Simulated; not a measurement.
# Scatterers in a linear Rh chain, part 2 of 5

Wanted: T(E), conductance and thermopower of the chain with each of a few defects.

DFT PBEsol, plane waves, PAW; relaxation of a chain's period (the session's first sound run).

So far. Step 2 (Relaxation of atoms and period): The cell's length comes to 2.212 Å with an absolute moment of 0.34 μB a cell. That is -16 % against the start, more than a small adjustment.

## Step 3: Bands of the perfect wire

This step: DFT PBEsol, plane waves, PAW; channels and complex bands of a perfect chain.

At the relaxed period the Bloch states of the perfect chain are found at each energy: those that move forward count the open channels, and those that decay describe how a disturbance dies away inside the wire itself. An energy step of 0.035 eV is under the 0.039 eV that the program asks for its thermal average at 300 K.

The input, input.yaml:

```yaml
crystal:
  lattice:
    - [7.5, 0.0, 0.0]
    - [0.0, 7.5, 0.0]
    - [0.0, 0.0, 2.211551213]
  atoms:
    - { symbol: Rh, position: [0.5, 0.5, 0.0], spin: 0.34 }
magnetization:
  spin_polarized: true
kpoints:
  mp_grid: { grid: [1, 1, 37] }
scf:
  occupations: { method: fermi_dirac, width: 0.05 }
hamiltonian:
  xc: pbesol
output:
  transmission:
    e_range: [-2, 2]
    de: 0.035
    kmesh: [1, 1]
    reduced_basis: true
    leads: [[0, 0]]
```

Command:

```console
dft run input.yaml --threads 4 --pin off --max-ram 8192MiB --backend cpu --events-out ev --progress --plain --runs-dir out
```

Numbers of over 12 decimals in the logs are rounded to 6 here.

Output:

```text
[...]
Crystal: 1 atoms, lattice volume = 124.400 Å³
Basis set: ecut = 420 eV, 2463 PW (Γ)
Bands: 13, of which v1, the nominal top of the filled ones, is band 9 counted from 1 (8 counted from 0)
Symmetry: 16 space group operations
[...]
k-points: 19 of 37
[...]
Starting moments: Σ|m| = 0.34 μB on 1 of 1 site
[...]
SCF iter  10: F=-6335.030723 eV  HF=-6335.030723 eV  |F-HF|=7.28e-12  |Δ(HF+E_count)|=  5.31e-10  Δρ=1.95e-7 (↑1.18e-7 ↓1.95e-7)  dr2=2.73e-11  dr2_m=8.89e-12  M=0.250 μB ∫|m|=0.252 μB  ethr=1.00e-12  ⟨swp⟩=1.2  Hψ=1479  notcnv=0
SCF 1 converged in 10 iterations: F = -6335.030723 eV  dr2 = 2.73e-11
[...]
transmission: 6 of 36 steps passed
transmission: 9 of 36 steps passed
[...]
transmission: 36 of 36 steps passed
SCF converged after 10 iterations
Magnetization: 0.2501 μB (8.6251 up, 8.3749 down)
Absolute magnetization: 0.2516 μB (∫|ρ↑−ρ↓|, with the PAW one-centre terms)
[...]
Per-site moments (μB) at R_I (Å): [(0.195446, 0.912265)]
Free energy (F): -6335.030723 eV
[...]
Internal energy: -6335.008559 eV  (E = F + TS)
E sigma→0 (E₀):  -6335.019641 eV
Entropy (-TS):   -0.022164 eV (-22.164 meV/atom)
Fermi energy:    -2.376117 eV
[...]
--- Band table (eV; the first three rows and the last of 38) ---
  k-point 0 ↑: bands = [... 5 lower, -3.9584, -3.9538, -3.5073, -0.9349, -0.9349, 0.8055, 0.8055, 2.7999]
  k-point 1 ↑: bands = [... 5 lower, -3.9494, -3.9448, -3.4877, -1.0444, -1.0444, 0.8921, 0.8921, 2.8217]
  k-point 2 ↑: bands = [... 5 lower, -3.9226, -3.9182, -3.4290, -1.3257, -1.3257, 1.1078, 1.1078, 2.8873]
  k-point 18 ↓: bands = [... 5 lower, -6.5735, -2.3316, -2.3301, -1.0547, 3.8337, 8.2332, 8.5763, 8.5763]
--- Transmission ---
  basis      : 497 plane waves across, 3 finite elements along
  points     : 1, standing for a mesh of 1 x 1
  filling    : by the input's occupations and mesh, since the crystals that have channels conduct as metals do. If one of these is a semiconductor, that mesh has misplaced its level
  energies   : 115 from -2.000000 to 1.990000 eV about the Fermi level, 0.035000 eV apart; the leads are filled to 0.000000 eV, and channels, transmission and decay are at -0.005000 eV
  crystal 0  : Rh1, at the sites [0, 0], period 2.2116 Å: whole cells are its period
    offset         : up to 0.0000 Å between an atom of the period and one for which it stands
    filled         : 4.2 meV under the level at which it is neutral
    channels       : 4.000000e0 up, 6.000000e0 down
    conductance    : 6.7030e14 S/m² at 300 K; may be off by some 0.0 % by where its bands' edges are placed, 0.4 % from the distance to neutral
```

Run time: 17 s. Hardware: 4 threads of Intel Xeon Platinum 8259CL at 2.50GHz (Skylake/Cascade Lake), shared host; peak memory 0.49 GiB; 56 s of CPU time.

The column dr2 measures how far the density is from self-consistency, as an energy; F and HF (Harris–Foulkes) agree once it is small.

Numbers from this step:

- energy at zero smearing: -6335.0196 eV
- total moment: 0.2501 μB
- absolute moment: 0.2516 μB
- channels at the energy nearest the Fermi level, spin up: 4
- channels at the energy nearest the Fermi level, spin down: 6
- conductance of the lead as this run defines it: 4.866 G₀
- band gap: 0 eV

Open channels of the lead against energy, zero at the Fermi level:

```
energy (eV)  spin up  spin down
     -2.000        3          3
     -1.895        3          3
     -1.790        3          3
     -1.685        3          3
     -1.615        3          3
     -1.510        5          3
     -1.405        5          3
     -1.300        5          5
     -1.195        5          5
     -1.090        6          5
     -0.985        6          6
     -0.915        6          6
     -0.810        6          6
     -0.705        6          6
     -0.600        6          6
     -0.495        6          6
     -0.390        6          6
     -0.285        6          6
     -0.215        6          6
     -0.110        4          6
     -0.005        4          6
      0.100        4          4
      0.205        4          4
      0.310        4          4
      0.415        4          4
      0.485        4          4
      0.590        4          4
      0.695        4          4
      0.800        4          4
      0.905        4          4
      1.010        4          4
      1.115        4          4
      1.185        3          4
      1.290        3          4
      1.395        3          3
      1.500        1          3
      1.605        1          1
      1.710        1          1
      1.815        1          1
      1.885        1          1
```

Spin up; the slowest values at each energy, most degenerate partners merged, listed up to 1.5 1/Å. Im kz of the slowest decaying states against energy, zero at the Fermi level:

| energy (eV) | decay 1 (Å⁻¹) | decay 2 (Å⁻¹) | decay 3 (Å⁻¹) | decay 4 (Å⁻¹) |
| --- | --- | --- | --- | --- |
| -2.000 | 0.505 | 0.509 | 0.514 | 1.35 |
| -1.790 | 0.362 | 0.367 | 0.448 | 1.33 |
| -1.615 | 0.146 | 0.156 | 0.383 | 1.31 |
| -1.405 | 0.288 | 1.29 | 1.33 | 1.47 |
| -1.195 | 0.139 | 1.27 | 1.31 | 1.45 |
| -0.985 | 1.24 | 1.29 | 1.43 | - |
| -0.810 | 1.23 | 1.27 | 1.41 | - |
| -0.600 | 1.20 | 1.25 | 1.39 | - |
| -0.390 | 1.18 | 1.22 | 1.37 | - |
| -0.215 | 1.16 | 1.20 | 1.35 | - |
| -0.005 | 0.290 | 0.291 | 1.14 | 1.18 |
| 0.205 | 0.420 | 0.421 | 1.12 | 1.16 |
| 0.415 | 0.509 | 0.510 | 1.09 | 1.13 |
| 0.590 | 0.568 | 0.568 | 1.07 | 1.11 |
| 0.800 | 0.626 | 0.626 | 1.05 | 1.09 |
| 1.010 | 0.675 | 0.675 | 1.02 | 1.06 |
| 1.185 | 0.0606 | 0.710 | 0.710 | 1.00 |
| 1.395 | 0.181 | 0.747 | 0.748 | 0.978 |
| 1.605 | 0.0880 | 0.246 | 0.780 | 0.780 |
| 1.815 | 0.125 | 0.295 | 0.809 | 0.810 |

Spin down; the slowest values at each energy, most degenerate partners merged, listed up to 1.5 1/Å. The Im kz of the slowest decaying states by energy, zero at the Fermi level:

```csv
energy (eV),decay 1 (Å⁻¹),decay 2 (Å⁻¹),decay 3 (Å⁻¹),decay 4 (Å⁻¹)
-2.0000,0.540,0.602,0.606,1.35
-1.7550,0.466,0.475,0.481,1.32
-1.5100,0.284,0.292,0.377,1.30
-1.2650,0.259,1.28,1.32,1.45
-0.9850,1.25,1.29,1.43,-
-0.7400,1.22,1.26,1.40,-
-0.4950,1.20,1.24,1.38,-
-0.2500,1.17,1.21,1.35,-
-0.0050,1.14,1.18,1.33,-
0.2400,0.302,0.303,1.12,1.15
0.4850,0.442,0.442,1.09,1.13
0.7650,0.547,0.547,1.06,1.09
1.0100,0.617,0.617,1.03,1.06
1.2550,0.673,0.673,0.998,1.03
1.5000,0.152,0.720,0.720,0.968
1.7450,0.0907,0.236,0.761,0.761
```

Site moment by atom:

```csv
atom,site moment (μB)
Rh1,0.195
```

By hand: the program gives 6.7030 × 10^14 S/m² over the cell's cross-section of 56.25 Å² = 5.625 × 10^-19 m², so one cell conducts 3.770 × 10^-4 S. Divided by G0 = 2e²/h = 7.748 × 10^-5 S this is 4.87 G0, a resistance of 2.65 kΩ.

At the computed energy nearest the Fermi level there are 4 spin-up and 6 spin-down channels, and the thermal average gives 4.87 G₀.

## Step 4: Relaxing the junction, defect one Rh replaced by Mg

This step: DFT PBEsol, plane waves, PAW; relaxation of a junction in a chain, ends held.

System of this step: linear Rh chain, one Rh replaced by Mg. The cell holds 12 atoms: 11 Rh and 1 Mg. Cell: a = 7.500 Å, b = 7.500 Å, c = 26.521 Å, α = 90.0°, β = 90.0°, γ = 90.0°. Regions: held atoms, 7 atoms (7 Rh); free atoms, 5 atoms (4 Rh and 1 Mg). Vacuum lies along a and b. The structure's axis is c.

5 atoms at the defect are free to relax, while 7 stay where the perfect chain has them, so that the ends still repeat as a lead.

The input, input.yaml:

```yaml
crystal:
  lattice:
    - [7.5, 0.0, 0.0]
    - [0.0, 7.5, 0.0]
    - [0.0, 0.0, 26.5206145564]
  atoms:
    - { symbol: Rh, position: [0.5, 0.5, 0.0], spin: 0.34 }
    - { symbol: Rh, position: [0.5, 0.5, 0.083389893], spin: 0.34 }
    - { symbol: Rh, position: [0.5, 0.5, 0.166779786], spin: 0.34 }
    - { symbol: Rh, position: [0.5, 0.5, 0.250169679], spin: 0.34 }
    - { symbol: Rh, position: [0.5, 0.5, 0.333559572], spin: 0.34 }
    - { symbol: Rh, position: [0.5, 0.5, 0.416949466], spin: 0.34 }
    - { symbol: Mg, position: [0.5, 0.5, 0.5] }
    - { symbol: Rh, position: [0.5, 0.5, 0.583050534], spin: 0.34 }
    - { symbol: Rh, position: [0.5, 0.5, 0.666440428], spin: 0.34 }
    - { symbol: Rh, position: [0.5, 0.5, 0.749830321], spin: 0.34 }
    - { symbol: Rh, position: [0.5, 0.5, 0.833220214], spin: 0.34 }
    - { symbol: Rh, position: [0.5, 0.5, 0.916610107], spin: 0.34 }
magnetization:
  spin_polarized: true
kpoints:
  mp_grid: { grid: [1, 1, 3] }
scf:
  occupations: { method: fermi_dirac, width: 0.05 }
hamiltonian:
  xc: pbesol
relax:
  constraints: [{ sites: [0, 1, 2, 3, 9, 10, 11] }]
  f_tol: 0.03
  max_steps: 40
```

Output:

```text
[...]
Crystal: 12 atoms, lattice volume = 1491.785 Å³
Basis set: ecut = 420 eV, 29233 PW (Γ), exchange–correlation on 108×108×360 points (8 copies of the dense FFT grid, shifted against one another)
Bands: 121, of which v1, the nominal top of the filled ones, is band 99 counted from 1 (98 counted from 0)
Symmetry: 16 space group operations
[...]
k-points: 2 of 3
[...]
Starting moments: Σ|m| = 3.74 μB on 11 of 12 sites
[...]
SCF iter  26: F=-71594.861515 eV  HF=-71594.861516 eV  |F-HF|=6.30e-7  |Δ(HF+E_count)|=   1.98e-6  Δρ=1.11e-5 (↑1.50e-6 ↓1.11e-5)  dr2=1.10e-6  dr2_m=4.87e-7  M=4.951 μB ∫|m|=5.317 μB  ethr=2.91e-9  ⟨swp⟩=2.0  Hψ=1565  notcnv=0
SCF 1 converged in 26 iterations: F = -71594.861515 eV  dr2 = 1.10e-6
[...]
relax step   1: F+E_penalty+E_count = -71594.86151501 eV  Δ(F+E_penalty+E_count) = +0.000e0 eV  max|allowed force component| = 2.428e0 eV/Å  Δτ_max = 0.0000 Å  (26 SCF iters, dr2 threshold 2.25e-5 eV, accepted)
[...]
Starting moments: Σ|m| = 3.74 μB on 11 of 12 sites; this step starts from the density that it was given
[...]
SCF iter   9: F=-71595.345913 eV  HF=-71595.345915 eV  |F-HF|=1.47e-6  |Δ(HF+E_count)|=   8.37e-7  Δρ=6.59e-6 (↑3.92e-6 ↓6.59e-6)  dr2=1.86e-6  dr2_m=1.52e-7  M=4.463 μB ∫|m|=4.652 μB  ethr=1.13e-8  ⟨swp⟩=1.8  Hψ=1177  notcnv=0
SCF 2 converged in 9 iterations: F = -71595.345913 eV  dr2 = 1.86e-6
relax step   2: F+E_penalty+E_count = -71595.34591305 eV  Δ(F+E_penalty+E_count) = -4.844e-1 eV  max|allowed force component| = 1.072e0 eV/Å  Δτ_max = 0.1143 Å  (9 SCF iters, dr2 threshold 1.00e-4 eV, accepted)
SCF iter   1: F=—  HF=-71595.442091 eV  |F-HF|=—  |Δ(HF+E_count)|=         —  Δρ=3.20e-3 (↑3.20e-3 ↓2.91e-3)  dr2=2.53e-1  dr2_m=2.77e-2  M=3.940 μB ∫|m|=4.091 μB  β_m=0.30  ethr=6.63e-4  ⟨swp⟩=4.5  Hψ=999  notcnv=0  defer=20
[...]
SCF iter   9: F=-71595.415213 eV  HF=-71595.415215 eV  |F-HF|=2.27e-6  |Δ(HF+E_count)|=   6.41e-7  Δρ=6.25e-6 (↑6.24e-6 ↓6.25e-6)  dr2=3.32e-6  dr2_m=1.04e-7  M=3.494 μB ∫|m|=3.580 μB  ethr=1.03e-8  ⟨swp⟩=2.0  Hψ=1301  notcnv=0
SCF 3 converged in 9 iterations: F = -71595.415213 eV  dr2 = 3.32e-6
relax step   3: F+E_penalty+E_count = -71595.41521301 eV  Δ(F+E_penalty+E_count) = -6.930e-2 eV  max|allowed force component| = 1.954e-1 eV/Å  Δτ_max = 0.0621 Å  (9 SCF iters, dr2 threshold 7.18e-5 eV, accepted)
[...]
relax step   4: F+E_penalty+E_count = -71595.41715518 eV  Δ(F+E_penalty+E_count) = -1.942e-3 eV  max|allowed force component| = 3.913e-2 eV/Å  Δτ_max = 0.0087 Å  (10 SCF iters, dr2 threshold 2.39e-6 eV, accepted)
SCF iter   1: F=—  HF=-71595.418867 eV  |F-HF|=—  |Δ(HF+E_count)|=         —  Δρ=6.62e-5 (↑6.44e-5 ↓6.62e-5)  dr2=5.16e-5  dr2_m=6.32e-7  M=3.260 μB ∫|m|=3.332 μB  β_m=0.65  ethr=3.99e-7  ⟨swp⟩=3.5  Hψ=826  notcnv=0  defer=20
[...]
SCF iter   7: F=-71595.417193 eV  HF=-71595.417193 eV  |F-HF|=4.49e-8  |Δ(HF+E_count)|=   8.08e-9  Δρ=6.30e-7 (↑5.30e-7 ↓6.30e-7)  dr2=4.93e-8  dr2_m=1.19e-9  M=3.263 μB ∫|m|=3.335 μB  ethr=8.04e-12  ⟨swp⟩=2.0  Hψ=1558  notcnv=0
SCF 5 converged in 7 iterations: F = -71595.417193 eV  dr2 = 4.93e-8
relax step   5: F+E_penalty+E_count = -71595.41719251 eV  Δ(F+E_penalty+E_count) = -3.732e-5 eV  max|allowed force component| = 3.405e-4 eV/Å  Δτ_max = 0.0010 Å  (7 SCF iters, accepted)
an SCF from ferrimagnetic starting moments (0.34, 0.34, 0.34, 0.34, 0.34, -0.34, 0.00, 0.34, 0.34, 0.34, 0.34, 0.34 Bohr magnetons, atom by atom) was not made, so that it is not known whether that order lies lower: the deck asks for what bars it, or types moments that do (magnetization.spin_polarized, in the input reference, names some of the keys), or the run goes by scf.lower_state_search: light, the default, which as a rule tries one only behind a close that has lost an order of both signs, or on which an open d or half-filled 4f shell of a PAW file has lost a moment that was set nearer to Hund's than to what is left; [rest of the remark cut]
SCF converged after 7 iterations
Magnetization: 3.2626 μB (100.1313 up, 96.8687 down)
Absolute magnetization: 3.3208 μB (∫|ρ↑−ρ↓|, with the PAW one-centre terms)
[...]
Per-site moments (μB) at R_I (Å): [(0.265384, 0.912265), (0.276089, 0.912265), (0.189287, 0.912265), (0.113284, 0.866043), (0.204743, 0.866043), (0.278088, 0.882060), (0.00599812, 0.984979), (0.278088, 0.882060), (0.204743, 0.866043), (0.113284, 0.866043), (0.189287, 0.912265), (0.276089, 0.912265)]
Free energy (F): -71595.417193 eV
[...]
Internal energy: -71595.109497 eV  (E = F + TS)
E sigma→0 (E₀):  -71595.263345 eV
Entropy (-TS):   -0.307696 eV (-25.641 meV/atom)
Fermi energy:    -2.258673 eV
[...]
--- Forces (eV/Å), atoms counted from 1 ---
  atom   1  Rh     0.00000000    -0.00000000     0.00000000
  atom   2  Rh     0.00000000     0.00000000    -0.95653490
  atom   3  Rh     0.00000000     0.00000000     0.30269191
  atom   4  Rh     0.00000000     0.00000000    -0.91430227
  atom   5  Rh     0.00000000     0.00000000     0.00034047
  atom   6  Rh     0.00000000     0.00000000     0.00010485
  atom   7  Mg     0.00000000     0.00000000     0.00000000
  atom   8  Rh     0.00000000     0.00000000    -0.00010485
  atom   9  Rh     0.00000000     0.00000000    -0.00034047
  atom  10  Rh     0.00000000     0.00000000     0.91430227
  atom  11  Rh     0.00000000     0.00000000    -0.30269191
  atom  12  Rh     0.00000000     0.00000000     0.95653490
  max |Σ_I F_I| component: 2.22e-16 eV/Å
--- Relaxed structure (5 steps of the walk, 5 accepted, 0 SCFs on fresh bases) ---
  F+E_penalty+E_count = -71595.41719251 eV   max|allowed force component| = 3.405e-4 eV/Å
  atoms:
    - { symbol: Rh, position: [0.5, 0.5, 0.0] }
    - { symbol: Rh, position: [0.5, 0.5, 0.083389893] }
    - { symbol: Rh, position: [0.5, 0.5, 0.166779786] }
    - { symbol: Rh, position: [0.5, 0.5, 0.250169679] }
    - { symbol: Rh, position: [0.5, 0.5, 0.329334] }
    - { symbol: Rh, position: [0.5, 0.5, 0.409963] }
    - { symbol: Mg, position: [0.5, 0.5, 0.5] }
    - { symbol: Rh, position: [0.5, 0.5, 0.590037] }
    - { symbol: Rh, position: [0.5, 0.5, 0.670666] }
    - { symbol: Rh, position: [0.5, 0.5, 0.749830] }
    - { symbol: Rh, position: [0.5, 0.5, 0.833220] }
    - { symbol: Rh, position: [0.5, 0.5, 0.916610107] }
```

It took 98 s on 4 threads; peak memory 3.1 GiB.

The steps of the relaxation:

```
step  energy less that of the first step (eV)  largest force component (eV/Å)
   1                                   0.0000                          2.4281
   2                                  -0.4844                          1.0719
   3                                  -0.5537                          0.1954
   4                                  -0.5556                          0.0391
   5                                  -0.5557                          0.0003
```

The run keeps the 16 symmetry operations that it works with, so distortions that break them were not tested.

The atoms that moved most (Å):

| atom | dx | dy | dz | length |
| --- | --- | --- | --- | --- |
| Rh8 | 0.000 | 0.000 | 0.185 | 0.185 |
| Rh6 | 0.000 | 0.000 | -0.185 | 0.185 |
| Rh9 | 0.000 | 0.000 | 0.112 | 0.112 |
| Rh5 | 0.000 | 0.000 | -0.112 | 0.112 |

Numbers from this step:

- energy at zero smearing: -71595.2633 eV
- total moment: 3.263 μB
- absolute moment: 3.321 μB

Site moment by atom:

| atom | site moment (μB) |
| --- | --- |
| Rh1 | 0.265 |
| Rh2 | 0.276 |
| Rh3 | 0.189 |
| Rh4 | 0.113 |
| Rh5 | 0.205 |
| Rh6 | 0.278 |
| Mg7 | 0.006 |
| Rh8 | 0.278 |
| Rh9 | 0.205 |
| Rh10 | 0.113 |
| Rh11 | 0.189 |
| Rh12 | 0.276 |

The largest force component on a free atom ends at 0.000 eV/Å, under the limit of 0.03. Mg ends nearest to Rh at 2.39 Å and Rh at 2.39 Å.

(Part 2 of 5 ends here.)

[Logs are printed without paths, hosts, clocks, repeated set-up lines and the standing remarks that a program may print on its own settings, such as how far it seeks lower states.]

[Hosts, paths, dates, database ids (printed as entryN), source tags and the programs' standing remarks are cut or masked in the printed files.]
